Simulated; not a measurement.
**BeHg2 (built on the sites of a database entry of CaHg2): a soft mode frozen in**

Aim: this structure of BeHg2 (built on the sites of a database entry of CaHg2) is to be tested for unstable modes, and one is followed downhill.

Calculated with an electronic-structure code; DFT LDA, scalar-relativistic, plane waves, norm-conserving pseudopotentials.

The structure was built from a prototype and need not be the compound's stable phase.

## (1) Set-up

It takes space group P6/mmm (No. 191, hexagonal). Conventional cell: a = 4.587 Å, b = 4.587 Å, c = 3.211 Å, α = 90.00°, β = 90.00°, γ = 120.00°. Nearest to Be lie 6 Hg at 2.65 Å. Hg has 3 Be at 2.65 Å and 3 Hg at 2.65 Å nearest. Farther neighbours are not listed.

## (2) The dispersion

The cell comes from relaxations at this level that are not shown. The mesh has a single point along some directions, so zone-edge points there are not solved. Linear response on a 1×1×2 q mesh gives force constants as far as a supercell of that size would.

input.yaml reads:

```yaml
crystal:
  lattice:
    - [4.5874008262, 0.0, 0.0]
    - [-2.2937004131, 3.9728056528, 0.0]
    - [0.0, 0.0, 3.2110549808]
  atoms:
    - { symbol: Be, position: [0.0, 0.0, 0.0] }
    - { symbol: Hg, position: [0.6666666667, 0.3333333333, 0.9999874254] }
    - { symbol: Hg, position: [0.3333333333, 0.6666666667, 1.25746e-05] }
kpoints:
  mp_grid: { grid: [12, 12, 16] }
hamiltonian:
  xc: lda
  pseudopotentials: { kind: nc }
scf:
  occupations: { method: methfessel_paxton, width: 0.2 }
output:
  eigenvalues: true
phonons:
  method: dfpt
  qmesh: [1, 1, 2]
  temperatures: { t_max: 1000, t_step: 50 }
  qpath:
    path:
      - [[0.0, 0.0, 0.0], [0.5, 0.0, 0.0], [0.33333333, 0.33333333, 0.0], [0.0, 0.0, 0.0], [0.0, 0.0, 0.5], [0.5, 0.0, 0.5], [0.33333333, 0.33333333, 0.5], [0.0, 0.0, 0.5]]
      - [[0.5, 0.0, 0.5], [0.5, 0.0, 0.0]]
      - [[0.33333333, 0.33333333, 0.5], [0.33333333, 0.33333333, 0.0]]
    npoints: 10
```

On the command line:

```bash
$ dft run input.yaml --threads 8 --pin off --max-ram 14336MiB --backend cpu --events-out ev --progress --plain --runs-dir out
```

The program printed:

```text
Warning: at least one further symmetry operation maps every atom of the structure, as the run holds it, onto an atom to within 2.51e-5 (fractional), and is not used: no operation is sought that the atoms, as the run holds them, miss by more than 2.00e-5, twice crystal.symmetry.tolerance (1.0e-5). The run uses 12 unitary operations. The run imposes no operation that its atoms and lattice do not hold. Figures that only [...]
Warning: phonons: the dynamical matrix that this run interpolates holds no multipole term above the dipole-dipole one, and a site of this crystal is no centre of inversion, so its interpolated transverse optical and acoustic branches and sound speeds can stay off near Gamma, and the density of states and the thermodynamics with them. What a run solves at a wave vector of phonons.qpoints, Gamma apart, where the deck admits one, is free of this, and under fd what a larger phonons.supercell samples
Engine: dft, aarch64-unknown-linux-gnu
Pseudopotentials: kind: nc
Pseudopotential: Be, nc, valence charge 4, recommended cutoff 1197.300995 eV (normal), Be.nc.paw (PseudoDojo's, or run here from an input of PseudoDojo's: the run reads no file of this project's for it)
Pseudopotential: Hg, nc, valence charge 20, recommended cutoff 816.341587 eV (normal), Hg.nc.paw (PseudoDojo's, or run here from an input of PseudoDojo's: the run reads no file of this project's for it)
Functional definition: SPW92
  exchange = slater_x
  correlation = pw_c
Crystal: 3 atoms, lattice volume = 58.521 Å³
Basis set: ecut = 1197.300995 eV, 5485 PW (Γ), exchange–correlation on 108×108×80 points (8 copies of the dense FFT grid, shifted against one another)
Bands: 27, of which v1, the nominal top of the filled ones, is band 22 counted from 1 (21 counted from 0)
Symmetry: 12 space group operations
k-points: 255 of 2304
Non-local potential: Be, projectors of the file, l = 0: 2, l = 1: 2
Non-local potential: Hg, projectors of the file, l = 0: 2, l = 1: 2, l = 2: 2, l = 3: 1
Initial density: superposition of atomic densities (chi_scale 0.1, normalization cell, long waves kept (reshape's long-wave potential 0.00 eV rms))
Initial wavefunctions: pseudopotential atomic-orbital guess
Functional: x = slater, c = lda
SCF iter   1: F=—  HF=-9449.249893 eV  |F-HF|=—  |Δ(HF+E_count)|=         —  Δρ=5.23e-2  dr2=2.78e0  ethr=3.10e-3  ⟨swp⟩=6.6  Hψ=34264  notcnv=0
preconditioner: auto → Kerker (q_TF=auto, 2.602 Å⁻¹)  [metal: Δε(μ)=0.015 eV  Ē_g=10.158 eV  σ=0.200 eV  W_gap=0.06  n_scr=20 (ndim 8)  ℏωp=24.8 eV  f_vac=0.000  D(μ)=0.76/eV (n_scr^D=0)]
SCF iter   2: F=—  HF=-9448.617373 eV  |F-HF|=—  |Δ(HF+E_count)|=   6.33e-1  S|Δr|=    0.00e0  Δρ=2.63e-2  dr2=6.90e-1  ethr=3.10e-3  ⟨swp⟩=3.9  Hψ=13916  notcnv=0  defer=136
SCF iter   3: F=—  HF=-9448.411493 eV  |F-HF|=—  |Δ(HF+E_count)|=   2.06e-1  S|Δr|=    0.00e0  Δρ=5.63e-3  dr2=3.15e-2  ethr=1.57e-3  ⟨swp⟩=2.5  Hψ=9514  notcnv=0  defer=138
SCF iter   4: F=—  HF=-9448.404905 eV  |F-HF|=—  |Δ(HF+E_count)|=   6.59e-3  S|Δr|=    0.00e0  Δρ=1.54e-3  dr2=1.27e-3  ethr=7.16e-5  ⟨swp⟩=2.3  Hψ=11952  notcnv=0  defer=136
SCF iter   5: F=—  HF=-9448.404750 eV  |F-HF|=—  |Δ(HF+E_count)|=   1.55e-4  S|Δr|=    0.00e0  Δρ=5.34e-4  dr2=9.37e-5  ethr=2.89e-6  ⟨swp⟩=2.0  Hψ=12284  notcnv=0  defer=136
SCF iter   6: F=—  HF=-9448.404746 eV  |F-HF|=—  |Δ(HF+E_count)|=   4.31e-6  S|Δr|=    0.00e0  Δρ=8.10e-5  dr2=2.94e-6  ethr=2.13e-7  ⟨swp⟩=2.0  Hψ=11576  notcnv=0  defer=136
SCF iter   7: F=—  HF=-9448.404551 eV  |F-HF|=—  |Δ(HF+E_count)|=   1.94e-4  S|Δr|=    0.00e0  Δρ=1.31e-5  dr2=7.74e-8  ethr=6.68e-9  ⟨swp⟩=2.4  Hψ=12518  notcnv=0  defer=136
SCF iter   8: F=—  HF=-9448.404551 eV  |F-HF|=—  |Δ(HF+E_count)|=   1.13e-8  S|Δr|=    0.00e0  Δρ=2.18e-6  dr2=3.58e-9  ethr=1.76e-10  ⟨swp⟩=2.5  Hψ=12634  notcnv=0  defer=136
SCF iter   9: F=—  HF=-9448.404551 eV  |F-HF|=—  |Δ(HF+E_count)|=  3.20e-10  S|Δr|=    0.00e0  Δρ=6.06e-7  dr2=3.86e-10  ethr=8.14e-12  ⟨swp⟩=2.2  Hψ=9673  notcnv=0  defer=136
SCF iter  10: F=—  HF=-9448.404551 eV  |F-HF|=—  |Δ(HF+E_count)|=  4.18e-11  S|Δr|=    0.00e0  Δρ=2.11e-7  dr2=1.60e-11  ethr=1.00e-12  ⟨swp⟩=2.1  Hψ=8629  notcnv=0  defer=136
SCF iter  11: F=-9448.404551 eV  HF=-9448.404551 eV  |F-HF|=3.64e-12  |Δ(HF+E_count)|=  3.64e-12  S|Δr|=    0.00e0  Δρ=4.29e-8  dr2=4.14e-13  ethr=1.00e-12  ⟨swp⟩=12.2  Hψ=46063  notcnv=0
SCF 1 converged in 11 iterations: F = -9448.404551 eV  dr2 = 4.14e-13
Initial density: read from a saved state, or passed on in memory by an earlier SCF of this step, an earlier step, the calling program or the single point that the run made first
iter 1 solved again at ethr=1.85e-7 eV; its pass at ethr=3.10e-3 eV (dr2=8.16e-5 eV) is discarded
SCF iter   1: F=—  HF=-9448.404730 eV  |F-HF|=—  |Δ(HF+E_count)|=         —  Δρ=1.26e-6  dr2=6.97e-10  ethr=1.85e-7  ⟨swp⟩=4.5  Hψ=61276  notcnv=0
eigensolver tolerance schedule: the retry pair's looser diagonalisation over-reported the residual by 117063.44 of it (diagonalisation noise at an unbounded share of the residual, at the tolerance the schedule requests for it); recorded, not acted on — ethr = c·dr2/N_el stays at c = 1.0e-1
preconditioner: auto → Kerker (q_TF=auto, 2.602 Å⁻¹)  [metal: Δε(μ)=0.027 eV  Ē_g=11.090 eV  σ=0.200 eV  W_gap=0.11  n_scr=20 (ndim 8)  ℏωp=24.8 eV  f_vac=0.000  D(μ)=0.62/eV (n_scr^D=0)]
SCF iter   2: F=—  HF=-9448.404551 eV  |F-HF|=—  |Δ(HF+E_count)|=   1.78e-4  S|Δr|=    0.00e0  Δρ=7.38e-7  dr2=2.43e-10  ethr=1.58e-12  ⟨swp⟩=4.5  Hψ=24075  notcnv=0
SCF iter   3: F=—  HF=-9448.404551 eV  |F-HF|=—  |Δ(HF+E_count)|=  5.46e-11  S|Δr|=    0.00e0  Δρ=4.51e-7  dr2=8.53e-11  ethr=1.00e-12  ⟨swp⟩=1.0  Hψ=6885  notcnv=0
SCF iter   4: F=—  HF=-9448.404551 eV  |F-HF|=—  |Δ(HF+E_count)|=  2.00e-11  S|Δr|=    0.00e0  Δρ=2.63e-7  dr2=3.05e-11  ethr=1.00e-12  ⟨swp⟩=1.0  Hψ=6885  notcnv=0
SCF iter   5: F=—  HF=-9448.404551 eV  |F-HF|=—  |Δ(HF+E_count)|=  7.28e-12  S|Δr|=    0.00e0  Δρ=1.81e-7  dr2=1.42e-11  ethr=1.00e-12  ⟨swp⟩=1.0  Hψ=6885  notcnv=0
SCF iter   6: F=-9448.404551 eV  HF=-9448.404551 eV  |F-HF|=7.28e-12  |Δ(HF+E_count)|=    0.00e0  S|Δr|=    0.00e0  Δρ=1.45e-7  dr2=9.30e-12  ethr=1.00e-12  ⟨swp⟩=4.1  Hψ=16700  notcnv=0
SCF 2 converged in 6 iterations: F = -9448.404551 eV  dr2 = 9.30e-12
phonons: the bands overlap, so this run is a metal and interpolates without the dipole-dipole term. If the crystal is really an insulator or semiconductor, its LO-TO splitting is missing
NSCF: frozen V_eff on 255 k-points
NSCF: frozen V_eff on 632 k-points
DFPT response loops at q = (0, 0, 0) (fractional): preconditioner auto → Kerker (q_TF=auto, 2.602 Å⁻¹) (partly filled bands, converged f_vac=0.000); β = 1.00, the filter's whole step (`scf.mixing.beta` (0.50) is not read by the response loops under this deck's `scf.mixing.preconditioner`; to damp them name `kerker` or `kerker_dos`, under which they read `scf.mixing.beta`, and type it under 1.00, their step now; both keys bind the ground state too); Broyden in place of MSR1
NSCF: frozen V_eff on 1264 k-points
DFPT response loops at q = (0, 0, -0.5) (fractional): mixed as the last ones told, above
SCF converged after 11 iterations
Stability not checked: this state was not tested for a lower state beside it, because cold or Methfessel-Paxton smearing, or corrected tetrahedra, fill the levels in a way that the test cannot read (fill_not_monotonic; see scf.lower_state_search)
Free energy (F): -9448.404551 eV
Harris-Foulkes:  -9448.404551 eV  (|F-HF|=3.64e-12)
Internal energy: -9448.406350 eV  (E = F + TS)
E sigma→0 (E₀):  -9448.405001 eV
Entropy (-TS):   0.001799 eV (0.600 meV/atom)
Fermi energy:    13.232913 eV
--- Per-component energies (eV) ---
  E_band       = -1033.434984
  E_kinetic    = 2817.582805
  E_local      = -7843.306822  (includes V_loc(G=0)·N_el)
  E_nonlocal   = 93.811580
  E_hartree    = 2541.819682
  E_xc         = -1556.598759
  E_vxc        = -1185.161918  (∫ρ·V_xc dr)
  E_ewald      = -5501.714836
  E_smearing   = 0.001799  (= −TS)
  E_closure    = -0.000000  (closes the sum)
  Σ components = -9448.404551   (vs F -9448.404551, Δ=0.00e0)
--- Band table (eV; the first three rows and the last of 255) ---
  k-point 0: bands = [... 18 lower, 6.5597, 6.5597, 14.6307, 14.8473, 15.0798, 15.0798, 15.4430, 15.4430, ... 1 higher]
  k-point 1: bands = [... 18 lower, 6.5438, 6.5438, 14.6378, 14.8809, 15.1571, 15.1571, 15.4821, 15.4821, ... 1 higher]
  k-point 2: bands = [... 18 lower, 6.4987, 6.4987, 14.6199, 14.9850, 15.3809, 15.3809, 15.5972, 15.5972, ... 1 higher]
  k-point 254: bands = [... 18 lower, 7.3183, 9.7274, 9.7274, 10.8180, 13.5186, 13.7994, 13.7994, 19.9120, ... 1 higher]
--- Phonons (Γ-DFPT): 4 representative perturbations + reference (Σ response iterations 10) ---
  ASR residual: 1.370e-4 → 0.000e0 eV/Å²; symmetrization residual: 1.582e-6 eV/Å²
  ASR residual per site (eV/Å²): 9.78e-7 1.37e-4 1.37e-4
  Γ frequencies (cm⁻¹): 0.00 0.00 0.00 27.47 165.15 165.15 216.11 238.76 238.76
--- Phonons (arbitrary-q DFPT): 2 irreducible q on the 1×1×2 mesh ---
  q = [0.0000, 0.0000, 0.0000] (star 1, of the zone-centre solve; hermiticity 3.01e-7, symmetrization 1.24e-13): -0.00 -0.00 0.00 27.47 165.15 165.15 216.11 238.76 238.76
  q = [0.0000, 0.0000, -0.5000] (star 1, 4 solved perturbations in 1774 linear systems a pass and spin channel, the states on 632 of 2304 k-point pairs; hermiticity 1.33e-7, symmetrization 3.42e-12, the responses' own estimated error 3.6e-5 eV/Å²): -29.89 -29.89 16.99 71.13 118.41 165.33 165.33 245.83 245.83
  sum rule: each row above includes the acoustic sum rule's correction from the zone centre's row sums; it moved no ω² by more than (0.43 cm⁻¹)²
  mesh force constants: q→R imaginary residual 0.00e0; ASR residual 1.370e-4 → 0.000e0 eV/Å²; symmetrization residual 5.329e-15 eV/Å²
  interpolated dispersion: 93 rows × 9 modes
  density of states and harmonic sums: on the 16×16×20 q-mesh, interpolated from the force constants of a 1×1×2 supercell (no non-analytic term)
  largest difference from the sums on the solved wave vectors: F 5.04e-1 eV, S 7.15e-4 and C_V 2.12e-4 eV/K
  zero-point energy: 0.072833 eV/cell   skipped modes (ω ≤ 0): 53, of them read as no rigid motion or as one in doubt: 50 (4.492e-2 modes/cell left out, lowest -29.89 cm⁻¹)   left out of the sums: 5.06e-3 of the cell's modes: C_V's classical limit lies that fraction below 3 k_B per atom; for a crystal, a wire or a layer, F and S can be off by more, and a phonons.interpolated_qmesh denser along its periods is the remedy for the sampling
```

The job ended after 5.6 min (8 threads of Arm Neoverse V1, shared host; peak memory 7.7 GiB).

Numbers from this step:

- volume per atom: 19.51 Å³
- gap on the k-mesh: 0 eV
- sum-rule residual before enforcement: 1.37e-4 eV/Å²
- point group: -3m
- highest optical mode at the zone centre (no LO-TO term): 238.8 cm⁻¹
- lowest optical zone-centre mode: 27.47 cm⁻¹
- lowest mode on the q mesh (acoustic modes at Γ apart): -29.89 cm⁻¹
- highest frequency at a solved wavevector (no LO-TO term at Γ): 245.8 cm⁻¹

Frequencies (cm⁻¹) solved at each irreducible wavevector; negative means imaginary. Frequencies by wavevector, by row:

| q in reciprocal lattice units | star | mode 1 | mode 2 | mode 3 | mode 4 | mode 5 | mode 6 | mode 7 | mode 8 | mode 9 |
| --- | --- | --- | --- | --- | --- | --- | --- | --- | --- | --- |
| 0 0 0 | 1 | 0 | 0 | 0 | 27.5 | 165.2 | 165.2 | 216.1 | 238.8 | 238.8 |
| 0 0 -0.5 | 1 | -29.9 | -29.9 | 17 | 71.1 | 118.4 | 165.3 | 165.3 | 245.8 | 245.8 |

Symmetry leaves 2 wavevectors to solve. The lowest mode among them, the acoustic zeros apart, lies at q = (0, 0, -0.5) and is imaginary, 29.9i cm⁻¹, so the energy falls along it.

## (3) The mode frozen in, largest atomic shift 0 Å

The mode followed lies at q = (0, 0, -0.5) with frequency 29.9i cm⁻¹ and is 2-fold degenerate, the softest among the wavevectors solved. At small amplitude the distorted cell has space group no. 63 by a symmetry search on the positions. The undistorted cell that holds it gives the zero of energy on the same k mesh.

System of this step: BeHg2 (built on the sites of a database entry of CaHg2). The structure is hexagonal, space group P6/mmm (No. 191). Conventional cell: a = 4.587 Å, b = 4.587 Å, c = 3.211 Å, α = 90.00°, β = 90.00°, γ = 120.00°. Nearest to Be lie 6 Hg at 2.65 Å. Nearest to Hg lie 3 Be at 2.65 Å and 3 Hg at 2.65 Å. Farther neighbours are not listed.

input.yaml reads:

```yaml
crystal:
  lattice:
    - [4.5874008262, 0.0, 0.0]
    - [2.2937004131, 3.9728056528, 0.0]
    - [0.0, 0.0, 6.4221099616]
  atoms:
    - { symbol: Be, position: [0.0, 0.0, 0.5] }
    - { symbol: Be, position: [0.0, 0.0, 0.0] }
    - { symbol: Hg, position: [0.3333333333, 0.3333333333, 0.4999937127] }
    - { symbol: Hg, position: [0.3333333333, 0.3333333333, 0.9999937127] }
    - { symbol: Hg, position: [0.6666666667, 0.6666666667, 6.2873e-06] }
    - { symbol: Hg, position: [0.6666666667, 0.6666666667, 0.5000062873] }
kpoints:
  mp_grid: { grid: [9, 9, 6] }
hamiltonian:
  xc: lda
  pseudopotentials: { kind: nc }
scf:
  occupations: { method: methfessel_paxton, width: 0.2 }
output:
  forces: true
  stress: true
  eigenvalues: true
```

The program printed:

```text
[...]
k-point 0: bands = [... 40 lower, 9.5909, 14.6313, 14.8485, 15.0809, 15.0809, 15.4444, 15.4444, 16.8625, ... 5 higher]
  k-point 1: bands = [... 40 lower, 10.5143, 14.6403, 14.9086, 15.2174, 15.2174, 15.5137, 15.5137, 16.4178, ... 5 higher]
  k-point 2: bands = [... 40 lower, 11.9651, 14.4878, 15.0992, 15.6020, 15.6020, 15.7142, 15.7142, 15.7979, ... 5 higher]
  k-point 47: bands = [... 40 lower, 7.8658, 7.8658, 9.4898, 9.4898, 15.8948, 15.8948, 17.4513, 17.4513, ... 5 higher]
[key lines of the parts left out:]
SCF converged after 8 iterations
Free energy (F): -18896.802174 eV
Fermi energy:    13.193205 eV
P = ⅓ Tr σ = 0.0502 GPa (0.502 kbar)
```

It took 13 s on 8 threads; peak memory 1.7 GiB.

This step gave:

| Item | Value |
| --- | --- |
| pressure | 0.05023 GPa |
| energy from the undistorted cell | 0 meV/atom |

The run ends at a pressure of 0.05 GPa.

## (4) The mode frozen in, largest atomic shift 0.6 Å

The atoms are moved along the unstable eigenvector, the largest shift by 0.6 Å, with the cell fixed.

input.yaml, the sections that differ from step 3:

```yaml
crystal:
  lattice:
    - [4.5874008262, 0.0, 0.0]
    - [2.2937004131, 3.9728056528, 0.0]
    - [0.0, 0.0, 6.4221099616]
  atoms:
    - { symbol: Be, position: [-0.1510267686, 0.0755133843, 0.5] }
    - { symbol: Be, position: [0.1510267686, -0.0755133843, 0.0] }
    - { symbol: Hg, position: [0.2134846699, 0.393257665, 0.4999937127] }
    - { symbol: Hg, position: [0.4531819967, 0.2734090016, 0.9999937127] }
    - { symbol: Hg, position: [0.7865153301, 0.606742335, 6.2873e-06] }
    - { symbol: Hg, position: [0.5468180033, 0.7265909984, 0.5000062873] }
# kpoints, hamiltonian, scf, output: as in step 3
```

The program printed:

```text
[...]
Crystal: 6 atoms, lattice volume = 117.042 Å³
Basis set: ecut = 1197.300995 eV, 10987 PW (Γ)
Bands: 53, of which v1, the nominal top of the filled ones, is band 44 counted from 1 (43 counted from 0)
Symmetry: 8 space group operations
[...]
k-points: 100 of 486
[...]
k-point 0: bands = [... 40 lower, 9.5986, 14.7700, 14.7806, 14.9043, 14.9787, 15.5495, 15.6037, 16.8163, ... 5 higher]
  k-point 1: bands = [... 40 lower, 10.4806, 14.8128, 14.8368, 15.0188, 15.0662, 15.6234, 15.6724, 16.5033, ... 5 higher]
  k-point 2: bands = [... 40 lower, 11.9649, 14.7134, 15.0421, 15.2877, 15.3400, 15.7121, 15.8473, 15.8481, ... 5 higher]
  k-point 99: bands = [... 40 lower, 7.9244, 7.9244, 11.1301, 11.1301, 14.9706, 14.9706, 16.2530, 16.2530, ... 5 higher]
[key lines of the parts left out:]
SCF converged after 8 iterations
Free energy (F): -18896.946300 eV
Fermi energy:    13.150326 eV
P = ⅓ Tr σ = -0.3204 GPa (-3.204 kbar)
```

It took 23 s on 8 threads; peak memory 2.2 GiB; 2.9 min of CPU time.

Numbers from this step:

| Item | Value |
| --- | --- |
| pressure | -0.3204 GPa |
| energy from the undistorted cell | -24.01 meV/atom |

The energy, extrapolated to zero smearing, is -24.01 meV/atom against the undistorted cell.

The run ends at a pressure of -0.32 GPa, with forces up to 0.24 eV/Å.

## (5) Energy along the mode, all amplitudes (two of the runs are shown above)

An imaginary frequency means negative curvature, so the energy should fall and then rise again as anharmonic terms take over.

This step gave:

```yaml
depth_at_the_lowest_point_sampled: 24.01 meV/atom
largest_atomic_shift_at_that_point: 0.6 Å
```

The energy from the parent by largest atomic shift:

| largest atomic shift (Å) | energy from the parent (meV/atom) |
| --- | --- |
| 0.000 | 0 |
| 0.040 | -0.214 |
| 0.080 | -0.847 |
| 0.140 | -2.55 |
| 0.220 | -6.12 |
| 0.320 | -11.9 |
| 0.450 | -19.0 |
| 0.600 | -24.0 |

Displacement at unit largest shift by atom:

| atom | x (Å) | y (Å) | z (Å) | size |
| --- | --- | --- | --- | --- |
| Be1 | -0.866 | 0.500 | 0.000 | 1.000 |
| Be2 | 0.866 | -0.500 | 0.000 | 1.000 |
| Hg3 | -0.687 | 0.397 | 0.000 | 0.793 |
| Hg4 | 0.687 | -0.397 | 0.000 | 0.793 |
| Hg5 | 0.687 | -0.397 | 0.000 | 0.793 |
| Hg6 | -0.687 | 0.397 | 0.000 | 0.793 |

The lowest of the steps tried is the last one, at 0.6 Å, 24.0 meV/atom below the parent; the bottom of the well need not coincide with a step.

[end of part 1 of 3]

[Logs are printed without paths, hosts, clocks, repeated set-up lines and the standing remarks that a program may print on its own settings, such as how far it seeks lower states.]

[Hosts, paths, dates, database ids (printed as entryN), source tags and the programs' standing remarks are cut or masked in the printed files.]
